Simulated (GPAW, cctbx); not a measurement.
# Bonding in MgO as X-rays see it

Aim: compute the bonding part of the density of MgO, find which reflections carry it, and see how it biases an ordinary refinement.

The structure was built from the wurtzite structure type, with a starting volume within about 10 % of a database entry's, and then relaxed; it need not be the stable form. All numbers below are calculated.

## 1. Find the equilibrium geometry

The density hangs on the geometry, so cell and atoms are relaxed first, with the symmetry held. The cutoff is set higher than for the density because stress converges slowly with plane waves.

Settings: GPAW 26.7.0, PBE, 900 eV, 5×5×3 k-points (along the axes of the calculation cell), Fermi–Dirac width 0.05 eV, BFGS to 0.03 eV/Å.

```text
cell
1.0
     3.132497846    0.000000000    0.000000000
    -1.566248923    2.712822712    0.000000000
     0.000000000    0.000000000    5.063036944
Mg O
2 2
Direct
0.333333333 0.666666667 0.000000000
0.666666667 0.333333333 0.500000000
0.333333333 0.666666667 0.377000000
0.666666667 0.333333333 0.877000000
```

```console
$ OMP_NUM_THREADS=1 mpirun -n 4 gpaw python run.py > gpaw.log
```

```text
BFGS:    0      -23.799514        1.382523
BFGS:    1      -23.871889        1.238273
BFGS:    2      -24.131825        0.252580
BFGS:    3      -24.137875        0.176228
...
BFGS:    9      -24.145691        0.095942
BFGS:   10      -24.147503        0.055928
BFGS:   11      -24.148270        0.022251
cell  3.3153 3.3153 5.1214  90.00 90.00 120.00
volume 48.748 A^3, largest force 0.017 eV/A, largest stress 0.29 GPa
```

The cell moved far, while the k-mesh and basis were chosen for the start, so the final shape may be somewhat biased.

After 11 steps the volume has changed by +13.3 % and the energy by -0.349 eV; the largest stress left is 0.29 GPa. It took 85 s on 4 cores of Arm Neoverse N1 (shared host), peak memory 0.86 GiB.

Relaxed structure: P6_3mc (no. 186), a = 3.3153 Å, b = 3.3153 Å, c = 5.1214 Å, α = 90.00°, β = 90.00°, γ = 120.00°.

| atom | mult. | x | y | z |
| --- | --- | --- | --- | --- |
| Mg1 | 2 | 1/3 | 2/3 | 0.9928 |
| O1 | 2 | 1/3 | 2/3 | 0.3842 |

## 2. Density and charge transfer

X-rays see the whole electron density, so the PAW density is rebuilt with its core regions. Subtracting spherical free atoms from the same code cancels the cores and leaves the deformation density Δρ, the part due to bonding.

Settings: PBE, 550 eV, 7×7×4 k-points (along the axes of the calculation cell), Fermi–Dirac width 0.05 eV; primitive cell of 4 atoms.

```console
$ OMP_NUM_THREADS=1 mpirun -n 4 gpaw python run.py > gpaw.log
```

```text
|iter:   1|       0s |  -27.333693 | +0.20 |       |
|iter:   2|       1s |  -26.330494 | -1.28 | -0.91 |
|iter:   3|       2s |  -23.731999 | -0.50 | -0.97 |
...
|iter:   7|       5s |  -23.752958c| -5.60 | -3.21 |
|iter:   8|       6s |  -23.752958c| -7.22 | -4.53c|
|iter:   9|       6s |  -23.752959c| -7.74c| -4.98c|
```

```text
grid (36, 36, 56)  electrons 40.000  moved by bonding 1.168 e
deformation density beyond 0.5 A of the nuclei: max 0.224, min -0.075 e/A^3
atom        x       y       z   Voronoi charge  moment
Mg1    0.3333  0.6667  0.9928      0.434       0.00
Mg2    0.6667  0.3333  0.4928      0.434       0.00
O 3    0.3333  0.6667  0.3843     -0.434       0.00
O 4    0.6667  0.3333  0.8843     -0.434       0.00
mean inner potential of superposed free atoms 13.862 V
total magnetic moment 0.000 muB
```

Deformation density in a plane through the shortest contact of the Mg atom at the origin, in 0.01 e/Å³ (clipped at ±99); x from -1.6 to 3.6 Å, y from 2.4 down to -2.4 Å:

```text
  6  11  14  16  12   4  -2  -3  -3  -3  -3  -4  -4  -3  -1  -1
 13  20   .   .  14   7   0  -3  -3  -3  -3  -4  -4  -3  -2  -2
 12  19   .   .  16   7  -1  -3  -3  -3  -3  -4  -4  -4  -4  -3
  4  11  16  19  13   3  -3  -4  -2  -1   0   0  -2  -4  -4  -4
 -2   1   5   5   1  -3  -6  -4   1   6   9  10   7   0  -3  -4
 -4  -4  -5  -3  -1   .  -2  -1  10  16   .  14  13   5  -1  -3
 -5  -6  -7  -1   .   .  -1   1  15  19   .   .  13   7  -1  -3
 -4  -5  -6  -4  -1   .  -2  -1  10  17   .  18  15   6  -1  -3
 -4  -4  -4  -5  -6  -7  -7  -4   1   8  12  14   9   0  -4  -4
 -4  -3  -3  -3  -4  -6  -6  -5  -3  -1   0   0  -1  -3  -6  -3
 -4  -4  -3  -3  -4  -4  -4  -4  -4  -5  -6  -2   .   .  -1   1
 -5  -5  -4  -4  -4  -4  -4  -4  -5  -6  -7  -1   .   .   0   1
 -6  -5  -4  -3  -3  -4  -4  -4  -4  -4  -5  -5  -2  -1  -5  -2
```

Atoms in or within 0.15 Å of the plane: Mg (2.8, -1.8), Mg (0.0, 0.0), O (2.0, 0.0), O (-0.8, 1.8) Å. Dots mark points within about 0.45 Å of a nucleus; large values next to them are atomic features.

O gains most (-0.43 e) and Mg loses most (+0.43 e), as electronegativity suggests. Such charges fall far short of formal ones, since overlapping free atoms already put density on their neighbours. Along the shortest contact from the Mg atom at the map's origin, Mg–O at 1.99 Å, Δρ is +0.08 e/Å³ at the midpoint and highest, +0.22, 1.41 Å from Mg (points within 0.5 Å of a nucleus left out): the build-up leans to one atom, as in a polar bond or on the flank of an anion. At the midpoints of other shortest contacts it is 0.00 (Mg–Mg, 3.20 Å) and -0.04 (O–O, 3.20 Å) e/Å³. Point values carry grid noise of about 0.01 e/Å³. The run needed 9 iterations, 14 s.

## 3. Structure factors

The Fourier components of Δρ, added to those of the free atoms, give the static X-ray structure factors; the Mott–Bethe relation turns them into the Fourier components V of the potential that fast electrons feel.

```text
static structure factors of the conventional cell: F in electrons, V (Mott-Bethe) in volts
   h  k  l      d  |F| table  |F| free   |F| DFT   change   |V| free  |V| DFT  change %
   1  0  0  2.8711    15.175    15.139    15.620    0.481     3.768    3.395     -9.9
   0  0  2  2.5607    22.859    22.796    23.345    0.550     5.345    5.007     -6.3
   1  0  1  2.5044     9.753     9.753     9.657   -0.096     2.108    2.155      2.2
   1  0  2  1.9111     9.969     9.933    10.063    0.131     2.002    1.954     -2.4
   1  1  0  1.6576    22.983    22.906    23.063    0.157     4.416    4.376     -0.9
   1  0  3  1.4673    15.849    15.801    15.833    0.032     2.849    2.843     -0.2
   2  0  0  1.4356    10.345    10.317    10.260   -0.057     1.876    1.887      0.6
   1  1  2  1.3915    16.212    16.163    16.157   -0.006     2.813    2.816      0.1
   2  0  1  1.3823     7.930     7.886     7.970    0.084     1.061    1.051     -1.0
   0  0  4  1.2803     7.396     7.335     7.475    0.140     0.715    0.695     -2.8
   2  0  2  1.2522     7.433     7.413     7.366   -0.046     1.239    1.247      0.7
   1  0  4  1.1693     3.495     3.464     3.507    0.043     0.323    0.319     -1.3
   2  0  3  1.0987    12.316    12.296    12.294   -0.002     1.996    1.997      0.0
   2  1  0  1.0852     8.032     8.024     8.032    0.008     1.326    1.325     -0.1
```

The largest X-ray change is +0.55 e on 002, 2.4 % of |F|. For electrons V goes as (Z − F)/g², so a change of F counts against Z − F, which is small at low angle and wherever the atoms' terms cancel: |V| of 100 moves by -9.9 % (3.77 to 3.40 V) against +3.2 % in |F|. The last three rows change by 0.04 e or less, against 0.55 e at the top: the effect is concentrated at low angle. The tabulated Hartree–Fock atoms differ from the free DFT atoms by up to 0.08 e, so the choice of reference atom matters too.

## 4. Which functional?

The same geometry is run with other functionals, to see whether the bonding signal is larger than the spread between approximations. Free atoms are LDA for LDA and PBE otherwise; meta-GGAs and hybrids keep PBE cores. Any other changed setting is in the row's label.

```csv
run,ΔF 002 (e),ΔF 100 (e),ΔF 110 (e),q(O) (e),moved (e),time
PBE,+0.550,+0.481,+0.157,-0.434,1.168,14 s
LDA,+0.516,+0.456,+0.144,-0.416,1.112,13 s
r2SCAN,+0.584,+0.503,+0.185,-0.464,1.251,29 s
```

At the base's settings ΔF(002) spans +0.516 to +0.584 e, a spread of 12 % of the PBE value; over the three listed reflections the spread is at most 26 %, so the sign holds and the size hangs on the functional. Times are from shared hosts.

## 5. Refining ordinary atoms against data with bonding

Routine crystallography fits spherical atoms. To see the bias, intensities are simulated from tabulated atoms plus the DFT change ΔF, so that bonding alone can misfit (2970 reflections of the full sphere, merged to the counts below, to 0.4 Å, 1.5 % proportional noise plus counting noise, assumed isotropic U as listed, Δρ smeared by the mean U) and refined with cctbx over different ranges.

```csv
range,data,R1,GooF,U Mg1 (true 0.013),U O1 (true 0.0143),largest shift (Å),"Δρ max, min (e/Å³)"
all data,343,0.0094,1.23,0.0130,0.0143,0.0004,"0.12, -0.08"
"low resolution, d > 0.84",43,0.0086,2.34,0.0134,0.0148,0.0022,"0.09, -0.06"
"high order, d < 0.75",280,0.0096,0.92,0.0130,0.0143,0.0001,"0.04, -0.04"
"occupancies free, d > 0.7",74,0.0079,1.83,0.0131,0.0153,0.0013,"0.10, -0.06"
```

With all data GooF is 1.23, diluted by the many high-angle data; the misfit shows at low resolution; the top residual peak, near noise level, lies 0.52 Å from O and 1.91 Å from Mg. No U is off by more than 3 s.u. at low resolution. With Mg1 held at 1 and the scale free, the other occupancies refine to O1 1.023(0.008), within three s.u. of full.

## 6. Answer

Bonding moves 1.17 e in the primitive cell of MgO and changes the structure factors of the conventional cell in the table above by at most 0.55 e (002, 2.4 %), and among reflections above 2 % of the strongest by up to 3.2 % (100). The shortest bond, Mg–O, has Δρ = +0.08 e/Å³ at its midpoint, on a slope that rises towards one atom. At the base's settings ΔF(002) spans +0.516 to +0.584 e, a spread of 12 % of the PBE value; over the three listed reflections the spread is at most 26 %, so the sign holds and the size hangs on the functional. With all data GooF is 1.23, diluted by the many high-angle data. Limits: static density, frozen cores, no spin–orbit coupling.

[Outputs are excerpts: Python notices, other lines and further rows are left out; steps that failed or that the build refused (PBEsol, TPSS) are not shown.]

[Logs are printed without paths, hosts, clocks, repeated set-up lines and the standing remarks that a program may print on its own settings, such as how far it seeks lower states.]
